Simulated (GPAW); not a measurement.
**Core-hole calculation of the Ge K edge in FeGe (P6/mmm)**

How do site, polarisation and core hole shape the Ge K edge of FeGe (P6/mmm)?

Method: X-ray absorption from dipole matrix elements to empty bands, plane-wave PAW LDA, in GPAW 26.7.0.

Report form: the programs' logs are mostly left out.

### 1. The structure

It takes space group P6/mmm (No. 191, hexagonal). The conventional cell has a = 4.998 Å, b = 4.998 Å, c = 4.116 Å, α = 90.00°, β = 90.00°, γ = 120.00°. Ge has 6 Fe at 2.51 Å nearest. Nearest to Ge lie 6 Fe at 2.50 Å. Nearest to Fe lie 4 Fe at 2.50 Å and 6 Ge at 2.50 to 2.51 Å. Farther neighbours are not listed.

Structure file:

```cif
data_structure
_symmetry_space_group_name_H-M 'P 1'
_symmetry_Int_Tables_number 1
_cell_length_a 4.9976
_cell_length_b 4.9976
_cell_length_c 4.1158
_cell_angle_alpha 90.000
_cell_angle_beta 90.000
_cell_angle_gamma 120.000
_cell_volume 89.02
loop_
_atom_site_label
_atom_site_type_symbol
_atom_site_fract_x
_atom_site_fract_y
_atom_site_fract_z
_atom_site_occupancy
Ge1 Ge 0.66667 0.33333 0.50000 1
Ge2 Ge 0.33333 0.66667 0.50000 1
Ge3 Ge 0.00000 0.00000 0.00000 1
Fe4 Fe 0.00000 0.50000 0.00000 1
Fe5 Fe 0.50000 0.50000 0.00000 1
Fe6 Fe 0.50000 0.00000 0.00000 1
```

### 2. Ground state of the crystal

A plain self-consistent run shows whether there is a gap and which moments survive; both decide the set-up of the core-hole run.

scf.py reads:

```python
import numpy as np
from ase import Atoms
from ase.parallel import parprint, paropen
from gpaw import GPAW, PW, FermiDirac, Mixer, MixerDif, setup_paths
from gpaw.test import gen
setup_paths.insert(0, '.')
gen('Ge', name='nch1s', xcname='LDA', corehole=(1, 0, 0), write_xml=True)
from gpaw.mpi import world
world.barrier()

atoms = Atoms('Ge3Fe3',
    cell=[[4.99760234, 0, 0],
     [-2.49880117, 4.32805058, 0],
     [0, 0, 4.11576135]],
    scaled_positions=[[0.66666667, 0.33333333, 0.5],
     [0.33333333, 0.66666667, 0.5],
     [0, 0, 0],
     [0, 0.5, 0],
     [0.5, 0.5, 0],
     [0.5, 0, 0]],
    magmoms=[0.0, 0.0, 0.0, 4.0, 4.0, 4.0],
    pbc=True)
atoms.calc = calc = GPAW(legacy_gpaw=True, mode=PW(430, force_complex_dtype=True), xc='LDA', setups={0: 'nch1s'},
    kpts={'size': (6, 6, 6), 'gamma': True}, occupations=FermiDirac(0.05),
    charge=0, mixer=MixerDif(0.05, 8, 50), maxiter=150,
    convergence={'density': 0.0001, 'eigenstates': 1e-6}, txt='scf.txt')
energy = atoms.get_potential_energy() + calc.get_reference_energy()
ef = calc.get_fermi_level()
out = dict(energy=energy, fermi=ef, forces=atoms.get_forces().tolist(), magmoms=atoms.get_magnetic_moments().tolist())
parprint(f'all-electron energy {energy:.4f} eV, Fermi level {ef:.4f} eV')
ev = np.array([[calc.get_eigenvalues(k, s) for k in range(len(calc.get_ibz_k_points()))] for s in range(calc.get_number_of_spins())])
out['homo'], out['lumo'], out['counts'] = ev[ev < ef].max(), ev[ev > ef].min(), sorted(set((ev < ef).sum((0, 2)).tolist()))
out['filled'] = (ev[:, 0] < ef).sum(1).tolist()
import json
with paropen('out.json', 'w') as f:
    json.dump(out, f)
```

The run is started by

```
> OMP_NUM_THREADS=1 mpirun -n 4 gpaw python scf.py
```

Elapsed: 21 s, on 4 MPI ranks of Intel Xeon 6975P-C (Granite Rapids), shared host; peak memory 0.27 GiB; 85 s of CPU time.

The mesh shows no gap, so the system is treated as a metal and the core electron is put at the Fermi level (neutral cell).

Site moments (μB): -0.03, -0.03, -0.05, 1.38, 1.38, 1.38.

### 3. Spectrum without a core hole, Ge atom 1

Without a hole the spectrum is the empty density of states of the right symmetry on the absorber, weighted by matrix elements. It needs only the small cell and serves as the baseline. The data set with a hole of occupation 0 only carries the core orbital.

The absorber has 6 Fe at 2.51 Å and 3 Ge at 2.89 Å (9-fold, site symmetry -6m2).

xas.py reads:

```python
import numpy as np
from ase import Atoms
from ase.parallel import parprint, paropen
from gpaw import GPAW, PW, FermiDirac, Mixer, MixerDif, setup_paths
from gpaw.test import gen
setup_paths.insert(0, '.')
gen('Ge', name='nch1s', xcname='LDA', corehole=(1, 0, 0), write_xml=True)
from gpaw.mpi import world
world.barrier()

atoms = Atoms('Ge3Fe3',
    cell=[[4.99760234, 0, 0],
     [-2.49880117, 4.32805058, 0],
     [0, 0, 4.11576135]],
    scaled_positions=[[0.66666667, 0.33333333, 0.5],
     [0.33333333, 0.66666667, 0.5],
     [0, 0, 0],
     [0, 0.5, 0],
     [0.5, 0.5, 0],
     [0.5, 0, 0]],
    magmoms=[0.0, 0.0, 0.0, 4.0, 4.0, 4.0],
    pbc=True)
atoms.calc = calc = GPAW(legacy_gpaw=True, mode=PW(430, force_complex_dtype=True), xc='LDA', setups={0: 'nch1s'},
    kpts={'size': (8, 8, 8), 'gamma': True}, occupations=FermiDirac(0.1),
    charge=0, mixer=MixerDif(0.05, 8, 50), maxiter=150,
    convergence={'density': 0.0001, 'eigenstates': 1e-6}, txt='scf.txt')
energy = atoms.get_potential_energy() + calc.get_reference_energy()
ef = calc.get_fermi_level()
out = dict(energy=energy, fermi=ef, forces=atoms.get_forces().tolist(), magmoms=atoms.get_magnetic_moments().tolist())
parprint(f'all-electron energy {energy:.4f} eV, Fermi level {ef:.4f} eV')
ev = np.array([[calc.get_eigenvalues(k, s) for k in range(len(calc.get_ibz_k_points()))] for s in range(calc.get_number_of_spins())])
out['homo'], out['lumo'], out['counts'] = ev[ev < ef].max(), ev[ev > ef].min(), sorted(set((ev < ef).sum((0, 2)).tolist()))
out['filled'] = (ev[:, 0] < ef).sum(1).tolist()

from ase.units import Ha
from gpaw.xas import dipole_matrix_elements
nb = int(calc.get_number_of_electrons() / 2) + 71
top, nb = nb, nb + 8 + nb // 12
nscf = calc.fixed_density(kpts={'size': (4, 4, 4), 'gamma': True}, nbands=nb,
    convergence={'bands': top, 'eigenstates': 5e-3}, maxiter=60, txt='nscf.txt')
cell = atoms.cell.array
ops = [cell.T @ U.T @ np.linalg.inv(cell.T) for U in nscf.wfs.kd.symmetry.op_scc]
E = np.arange(-25, 34, 0.1)
fwhm = np.interp(E, [4, 25], [1.96, 3.5])
Y, X, zero, highest = 0, 0, 1e9, 1e9
for spin in range(nscf.get_number_of_spins()):
    wfs = nscf.wfs
    mine = wfs.bd.get_slice()  # this rank's bands
    A = dipole_matrix_elements(wfs.setups[0])
    eps = np.zeros((wfs.kd.nibzkpts, nb))
    d = np.zeros((3, A.shape[1], wfs.kd.nibzkpts, nb), complex)
    for kpt in wfs.kpt_u:
        if kpt.s == spin and 0 in kpt.P_ani:
            eps[kpt.k, mine] = kpt.eps_n * Ha
            d[:, :, kpt.k, mine] = (kpt.weight * wfs.nspins / 2) ** 0.5 * np.inner(A, kpt.P_ani[0])
    world.sum(eps)
    world.sum(d)
    T = np.einsum('amkn,bmkn->abkn', d, d.conj()).real
    T = sum(np.einsum('ai,ijkn,bj->abkn', R, T, R) for R in ops) / len(ops)
    empty = eps > ef
    zero, highest = min(zero, eps[empty].min()), min(highest, eps[:, top - 1].min())
    lines = [(eps, T, empty)] if spin == 0 else lines + [(eps, T, empty)]
for eps, T, empty in lines:
    f = np.einsum('aakn->akn', T).reshape(3, -1)
    x = eps.ravel() - zero
    w = np.interp(x, E, fwhm) / 2.35482
    g = np.exp(-0.5 * ((E[:, None] - x) / w) ** 2) / (w * (2 * np.pi) ** 0.5)
    Y = Y + (f * empty.ravel()) @ g.T
    X = X + (f * ~empty.ravel()) @ g.T
out.update(E=E.round(2).tolist(), xas=Y.tolist(), xes=X.tolist(), zero=zero, valid=highest - zero, nk=len(eps), nb=nb)
for i in range(0, len(E), 10):
    parprint(f'{E[i]:7.2f}', *(f'{v:10.3e}' for v in Y[:, i]))
import json
with paropen('out.json', 'w') as f:
    json.dump(out, f)
```

The run is started by

```
> OMP_NUM_THREADS=1 mpirun -n 4 gpaw python xas.py
```

Elapsed: 51 s, on 4 MPI ranks; peak memory 0.38 GiB.

The Ge K spectrum, Ge atom 1, no core hole (energy from the lowest empty level; intensity scaled to a mean of 1 over the first 20 eV; polarised curves are means over the symmetry-equivalent atoms):

```tsv
E (eV)	isotropic	ε ⊥ c	ε ∥ c
-2.0	0.01	0.01	0.00
-1.4	0.03	0.04	0.02
-0.8	0.12	0.14	0.07
-0.2	0.28	0.34	0.16
0.4	0.49	0.60	0.28
1.0	0.67	0.81	0.39
1.6	0.80	0.95	0.50
2.2	0.99	1.17	0.62
2.8	1.29	1.57	0.73
3.4	1.64	2.07	0.78
4.0	1.86	2.39	0.78
4.6	1.76	2.27	0.73
5.2	1.44	1.82	0.68
5.8	1.09	1.30	0.66
6.4	0.78	0.83	0.68
7.0	0.58	0.51	0.73
7.6	0.57	0.41	0.89
8.2	0.72	0.50	1.16
8.8	0.94	0.69	1.44
9.4	1.10	0.87	1.55
10.0	1.13	0.96	1.48
10.6	1.09	0.95	1.37
11.2	1.05	0.89	1.37
11.8	1.05	0.84	1.47
12.4	1.06	0.82	1.54
13.0	1.04	0.82	1.48
13.6	0.99	0.83	1.30
14.2	0.93	0.85	1.09
14.8	0.90	0.88	0.94
15.4	0.88	0.89	0.87
16.0	0.88	0.88	0.87
16.6	0.88	0.86	0.91
17.2	0.88	0.84	0.95
17.8	0.88	0.83	0.99
18.4	0.88	0.83	0.99
19.0	0.88	0.85	0.94
19.6	0.88	0.89	0.87
20.2	0.89	0.94	0.79
20.8	0.90	0.98	0.74
21.4	0.89	0.98	0.71
22.0	0.87	0.96	0.71
22.6	0.84	0.91	0.71
23.2	0.81	0.86	0.71
23.8	0.78	0.81	0.71
24.4	0.75	0.77	0.72
25.0	0.75	0.75	0.74
25.6	0.76	0.75	0.76
26.2	0.77	0.77	0.77
26.8	0.79	0.80	0.76
27.4	0.79	0.81	0.76
28.0	0.79	0.81	0.75
28.6	0.78	0.79	0.76
29.2	0.77	0.77	0.76
29.8	0.75	0.76	0.74
30.4	0.73	0.74	0.72
31.0	0.72	0.73	0.69
31.6	0.72	0.74	0.68
```

Main maxima below 30 eV (height): 4.2 eV (1.86), 9.8 eV (1.13) and 27.4 eV (0.79). A K edge sees empty p states on the absorber.

The same matrix elements for filled bands give the Ge K emission of Ge atom 1 (ground-state approximation; energy from the lowest empty level, largest value 1):

```tsv
E (eV)	emission
-24.00	0.00
-23.25	0.00
-22.50	0.00
-21.75	0.00
-21.00	0.00
-20.25	0.00
-19.50	0.00
-18.75	0.00
-18.00	0.00
-17.25	0.00
-16.50	0.00
-15.75	0.00
-15.00	0.00
-14.25	0.00
-13.50	0.00
-12.75	0.00
-12.00	0.01
-11.25	0.02
-10.50	0.03
-9.75	0.05
-9.00	0.05
-8.25	0.05
-7.50	0.05
-6.75	0.12
-6.00	0.32
-5.25	0.61
-4.50	0.86
-3.75	0.99
-3.00	0.97
-2.25	0.79
-1.50	0.52
-0.75	0.30
0.00	0.15
0.75	0.06
1.50	0.01
2.25	0.00
3.00	0.00
```

Emission maxima: -3.4 eV (1.00).

### 4. Spectrum without a core hole, Ge atom 3

This cheap baseline ignores the attraction of the hole: it shows the absorber's empty states as they are in the ground state. The data set with a hole of occupation 0 only carries the core orbital.

The absorber has 6 Fe at 2.50 Å (6-fold, site symmetry 6/mmm).

xas.py: that of step 3 with these lines changed.

```diff
@@ -22,3 +22,3 @@
     pbc=True)
-atoms.calc = calc = GPAW(legacy_gpaw=True, mode=PW(430, force_complex_dtype=True), xc='LDA', setups={0: 'nch1s'},
+atoms.calc = calc = GPAW(legacy_gpaw=True, mode=PW(430, force_complex_dtype=True), xc='LDA', setups={2: 'nch1s'},
     kpts={'size': (8, 8, 8), 'gamma': True}, occupations=FermiDirac(0.1),
@@ -48,3 +48,3 @@
     mine = wfs.bd.get_slice()  # this rank's bands
-    A = dipole_matrix_elements(wfs.setups[0])
+    A = dipole_matrix_elements(wfs.setups[2])
     eps = np.zeros((wfs.kd.nibzkpts, nb))
@@ -52,5 +52,5 @@
     for kpt in wfs.kpt_u:
-        if kpt.s == spin and 0 in kpt.P_ani:
+        if kpt.s == spin and 2 in kpt.P_ani:
             eps[kpt.k, mine] = kpt.eps_n * Ha
-            d[:, :, kpt.k, mine] = (kpt.weight * wfs.nspins / 2) ** 0.5 * np.inner(A, kpt.P_ani[0])
+            d[:, :, kpt.k, mine] = (kpt.weight * wfs.nspins / 2) ** 0.5 * np.inner(A, kpt.P_ani[2])
     world.sum(eps)
```

The job ended after 51 s (4 MPI ranks; peak memory 0.39 GiB; 3.4 min of CPU time).

The Ge K spectrum, Ge atom 3, no core hole (energy from the lowest empty level; intensity scaled to a mean of 1 over the first 20 eV; polarised curves are means over the symmetry-equivalent atoms):

```tsv
E (eV)	isotropic	ε ⊥ c	ε ∥ c
-2.0	0.00	0.00	0.01
-1.0	0.08	0.03	0.18
0.0	0.50	0.20	1.09
1.0	1.13	0.49	2.41
2.0	1.43	0.76	2.77
3.0	1.49	1.11	2.25
4.0	1.30	1.30	1.31
5.0	0.88	0.98	0.67
6.0	0.64	0.75	0.41
7.0	0.65	0.71	0.54
8.0	0.71	0.74	0.65
9.0	0.68	0.74	0.56
10.0	0.74	0.80	0.63
11.0	0.96	1.04	0.78
12.0	1.06	1.22	0.72
13.0	1.04	1.24	0.65
14.0	1.13	1.29	0.81
15.0	1.25	1.34	1.08
16.0	1.23	1.27	1.17
17.0	1.06	1.07	1.03
18.0	0.91	0.88	0.99
19.0	0.89	0.81	1.04
20.0	0.89	0.84	0.98
21.0	0.86	0.85	0.89
22.0	0.81	0.81	0.81
23.0	0.76	0.77	0.72
24.0	0.70	0.73	0.64
25.0	0.66	0.69	0.60
26.0	0.65	0.67	0.61
27.0	0.68	0.67	0.69
28.0	0.72	0.65	0.84
29.0	0.75	0.63	0.99
30.0	0.75	0.63	0.99
31.0	0.71	0.65	0.84
```

Main maxima below 30 eV (height): 2.8 eV (1.50), 8.2 eV (0.71), 15.4 eV (1.27) and 29.4 eV (0.76). 

The same matrix elements for filled bands give the Ge K emission of Ge atom 3 (ground-state approximation; energy from the lowest empty level, largest value 1):

```tsv
E (eV)	emission
-24.00	0.00
-23.25	0.00
-22.50	0.00
-21.75	0.00
-21.00	0.00
-20.25	0.00
-19.50	0.00
-18.75	0.00
-18.00	0.00
-17.25	0.00
-16.50	0.00
-15.75	0.00
-15.00	0.00
-14.25	0.00
-13.50	0.00
-12.75	0.00
-12.00	0.01
-11.25	0.01
-10.50	0.02
-9.75	0.02
-9.00	0.01
-8.25	0.01
-7.50	0.02
-6.75	0.08
-6.00	0.23
-5.25	0.47
-4.50	0.72
-3.75	0.92
-3.00	1.00
-2.25	0.83
-1.50	0.51
-0.75	0.25
0.00	0.13
0.75	0.05
1.50	0.01
2.25	0.00
3.00	0.00
```

Emission maxima: -3.2 eV (1.00).

### 5. Supercell without a hole, the energy reference

The photon energy needs a difference of total energies, so the cell and mesh of the coming hole run are first run without a hole.

scf.py: that of step 2 with these lines changed.

```diff
@@ -10,16 +10,28 @@
 
-atoms = Atoms('Ge3Fe3',
-    cell=[[4.99760234, 0, 0],
-     [-2.49880117, 4.32805058, 0],
-     [0, 0, 4.11576135]],
-    scaled_positions=[[0.66666667, 0.33333333, 0.5],
-     [0.33333333, 0.66666667, 0.5],
+atoms = Atoms('Ge9Fe9',
+    cell=[[-2.49880117, 4.32805058, 4.11576135],
+     [-2.49880117, -4.32805058, 4.11576135],
+     [4.99760234, 0, 4.11576135]],
+    scaled_positions=[[0.16666667, 0.83333333, 0.5],
+     [0.5, 0.16666667, 0.83333333],
+     [0.83333333, 0.5, 0.16666667],
+     [0.5, 0.83333333, 0.16666667],
+     [0.83333333, 0.16666667, 0.5],
+     [0.16666667, 0.5, 0.83333333],
      [0, 0, 0],
-     [0, 0.5, 0],
-     [0.5, 0.5, 0],
-     [0.5, 0, 0]],
-    magmoms=[0.0, 0.0, 0.0, 4.0, 4.0, 4.0],
+     [0.33333333, 0.33333333, 0.33333333],
+     [0.66666667, 0.66666667, 0.66666667],
+     [0.33333333, 0.83333333, 0.83333333],
+     [0.66666667, 0.16666667, 0.16666667],
+     [0, 0.5, 0.5],
+     [0.16666667, 0.66666667, 0.16666667],
+     [0.5, 0, 0.5],
+     [0.83333333, 0.33333333, 0.83333333],
+     [0.83333333, 0.83333333, 0.33333333],
+     [0.16666667, 0.16666667, 0.66666667],
+     [0.5, 0.5, 0]],
+    magmoms=[0.0, 0.0, 0.0, 0.0, 0.0, 0.0, 0.0, 0.0, 0.0, 4.0, 4.0, 4.0, 4.0, 4.0, 4.0, 4.0, 4.0, 4.0],
     pbc=True)
 atoms.calc = calc = GPAW(legacy_gpaw=True, mode=PW(430, force_complex_dtype=True), xc='LDA', setups={0: 'nch1s'},
-    kpts={'size': (6, 6, 6), 'gamma': True}, occupations=FermiDirac(0.05),
+    kpts={'size': (3, 3, 3), 'gamma': True}, occupations=FermiDirac(0.1),
     charge=0, mixer=MixerDif(0.05, 8, 50), maxiter=150,
```

The run is started by

```
> OMP_NUM_THREADS=1 mpirun -n 4 gpaw python scf.py
```

Wall time 53 s (4 MPI ranks); peak memory 0.37 GiB.

Reference energy: -824322.165 eV with the cores included.

### 6. Spectrum with XCH, Ge atom 1

The holes are 6.5 Å apart. In GPAW the data set carries the hole's charge, so charge=0 means a charged cell and charge=-1 a neutral one. The excited electron is kept in the cell, where it fills the lowest empty states and screens the hole. After the field has converged, empty bands are computed with the density fixed and the dipole matrix elements are summed.

xas.py reads:

```python
import numpy as np
from ase import Atoms
from ase.parallel import parprint, paropen
from gpaw import GPAW, PW, FermiDirac, Mixer, MixerDif, setup_paths
from gpaw.test import gen
setup_paths.insert(0, '.')
gen('Ge', name='fch1s', xcname='LDA', corehole=(1, 0, 1), write_xml=True)
from gpaw.mpi import world
world.barrier()

atoms = Atoms('Ge9Fe9',
    cell=[[-2.49880117, 4.32805058, 4.11576135],
     [-2.49880117, -4.32805058, 4.11576135],
     [4.99760234, 0, 4.11576135]],
    scaled_positions=[[0.16666667, 0.83333333, 0.5],
     [0.5, 0.16666667, 0.83333333],
     [0.83333333, 0.5, 0.16666667],
     [0.5, 0.83333333, 0.16666667],
     [0.83333333, 0.16666667, 0.5],
     [0.16666667, 0.5, 0.83333333],
     [0, 0, 0],
     [0.33333333, 0.33333333, 0.33333333],
     [0.66666667, 0.66666667, 0.66666667],
     [0.33333333, 0.83333333, 0.83333333],
     [0.66666667, 0.16666667, 0.16666667],
     [0, 0.5, 0.5],
     [0.16666667, 0.66666667, 0.16666667],
     [0.5, 0, 0.5],
     [0.83333333, 0.33333333, 0.83333333],
     [0.83333333, 0.83333333, 0.33333333],
     [0.16666667, 0.16666667, 0.66666667],
     [0.5, 0.5, 0]],
    magmoms=[0.0, 0.0, 0.0, 0.0, 0.0, 0.0, 0.0, 0.0, 0.0, 4.0, 4.0, 4.0, 4.0, 4.0, 4.0, 4.0, 4.0, 4.0],
    pbc=True)
atoms.calc = calc = GPAW(legacy_gpaw=True, mode=PW(430, force_complex_dtype=True), xc='LDA', setups={0: 'fch1s'},
    kpts={'size': (3, 3, 3), 'gamma': True}, occupations=FermiDirac(0.1),
    charge=-1, mixer=MixerDif(0.05, 8, 50), maxiter=150,
    convergence={'density': 0.0001, 'eigenstates': 1e-6}, txt='scf.txt')
energy = atoms.get_potential_energy() + calc.get_reference_energy()
ef = calc.get_fermi_level()
out = dict(energy=energy, fermi=ef, forces=atoms.get_forces().tolist(), magmoms=atoms.get_magnetic_moments().tolist())
parprint(f'all-electron energy {energy:.4f} eV, Fermi level {ef:.4f} eV')
ev = np.array([[calc.get_eigenvalues(k, s) for k in range(len(calc.get_ibz_k_points()))] for s in range(calc.get_number_of_spins())])
out['homo'], out['lumo'], out['counts'] = ev[ev < ef].max(), ev[ev > ef].min(), sorted(set((ev < ef).sum((0, 2)).tolist()))
out['filled'] = (ev[:, 0] < ef).sum(1).tolist()

from ase.units import Ha
from gpaw.xas import dipole_matrix_elements
nb = int(calc.get_number_of_electrons() / 2) + 206
top, nb = nb, nb + 8 + nb // 12
nscf = calc.fixed_density(kpts={'size': (3, 3, 3), 'gamma': True}, nbands=nb,
    convergence={'bands': top, 'eigenstates': 5e-3}, maxiter=60, txt='nscf.txt')
cell = atoms.cell.array
ops = [cell.T @ U.T @ np.linalg.inv(cell.T) for U in nscf.wfs.kd.symmetry.op_scc]
E = np.arange(-6, 34, 0.1)
fwhm = np.interp(E, [4, 25], [1.96, 3.5])
Y, X, zero, highest = 0, 0, 1e9, 1e9
for spin in range(nscf.get_number_of_spins()):
    wfs = nscf.wfs
    mine = wfs.bd.get_slice()  # this rank's bands
    A = dipole_matrix_elements(wfs.setups[0])
    eps = np.zeros((wfs.kd.nibzkpts, nb))
    d = np.zeros((3, A.shape[1], wfs.kd.nibzkpts, nb), complex)
    for kpt in wfs.kpt_u:
        if kpt.s == spin and 0 in kpt.P_ani:
            eps[kpt.k, mine] = kpt.eps_n * Ha
            d[:, :, kpt.k, mine] = (kpt.weight * wfs.nspins / 2) ** 0.5 * np.inner(A, kpt.P_ani[0])
    world.sum(eps)
    world.sum(d)
    T = np.einsum('amkn,bmkn->abkn', d, d.conj()).real
    T = sum(np.einsum('ai,ijkn,bj->abkn', R, T, R) for R in ops) / len(ops)
    empty = eps > ef
    zero, highest = min(zero, eps[empty].min()), min(highest, eps[:, top - 1].min())
    lines = [(eps, T, empty)] if spin == 0 else lines + [(eps, T, empty)]
for eps, T, empty in lines:
    f = np.einsum('aakn->akn', T).reshape(3, -1)
    x = eps.ravel() - zero
    w = np.interp(x, E, fwhm) / 2.35482
    g = np.exp(-0.5 * ((E[:, None] - x) / w) ** 2) / (w * (2 * np.pi) ** 0.5)
    Y = Y + (f * empty.ravel()) @ g.T
    X = X + (f * ~empty.ravel()) @ g.T
out.update(E=E.round(2).tolist(), xas=Y.tolist(), xes=X.tolist(), zero=zero, valid=highest - zero, nk=len(eps), nb=nb)
for i in range(0, len(E), 10):
    parprint(f'{E[i]:7.2f}', *(f'{v:10.3e}' for v in Y[:, i]))
import json
with paropen('out.json', 'w') as f:
    json.dump(out, f)
```

The run is started by

```
> OMP_NUM_THREADS=1 mpirun -n 4 gpaw python xas.py
```

The job ended after 2.6 min (4 MPI ranks; peak memory 0.57 GiB; 10 min of CPU time).

The Ge K spectrum, Ge atom 1, excited-electron core hole (neutral cell) (energy from the lowest empty level; intensity scaled to a mean of 1 over the first 20 eV; polarised curves are means over the symmetry-equivalent atoms):

```tsv
E (eV)	isotropic	ε ⊥ c	ε ∥ c
-2.0	0.01	0.01	0.00
-1.0	0.13	0.17	0.05
0.0	0.57	0.74	0.24
1.0	1.13	1.44	0.52
2.0	1.56	1.95	0.78
3.0	1.84	2.27	0.96
4.0	1.61	1.93	0.98
5.0	1.00	1.09	0.82
6.0	0.65	0.57	0.81
7.0	0.60	0.34	1.13
8.0	0.85	0.46	1.61
9.0	1.10	0.77	1.76
10.0	1.16	0.96	1.58
11.0	1.04	0.90	1.32
12.0	0.89	0.78	1.12
13.0	0.85	0.77	1.03
14.0	0.84	0.79	0.92
15.0	0.81	0.79	0.85
16.0	0.84	0.83	0.85
17.0	0.86	0.88	0.82
18.0	0.81	0.85	0.72
19.0	0.77	0.83	0.66
20.0	0.79	0.85	0.68
21.0	0.81	0.85	0.72
22.0	0.81	0.85	0.72
23.0	0.79	0.83	0.69
24.0	0.75	0.79	0.68
25.0	0.71	0.72	0.68
26.0	0.68	0.69	0.67
27.0	0.67	0.68	0.65
28.0	0.69	0.71	0.67
29.0	0.75	0.76	0.72
30.0	0.79	0.80	0.77
31.0	0.78	0.79	0.77
```

Main maxima below 30 eV (height): 3.2 eV (1.85), 9.8 eV (1.17) and 16.8 eV (0.86). 

[end of part 1 of 2]

[Logs are printed without paths, hosts, clocks, repeated set-up lines and the standing remarks that a program may print on its own settings, such as how far it seeks lower states.]

[Hosts, paths, dates, database ids (printed as entryN), source tags and the programs' standing remarks are cut or masked in the printed files.]

[Lists of maxima count a maximum above −3 eV only where it reaches 4 % of the highest in the window and stands out from its surroundings by 2 % of it (1.5 % where it reaches 55 %); shoulders and weaker maxima are passed over, and of the rest the first, up to two pre-edge ones and the few strongest are named.]
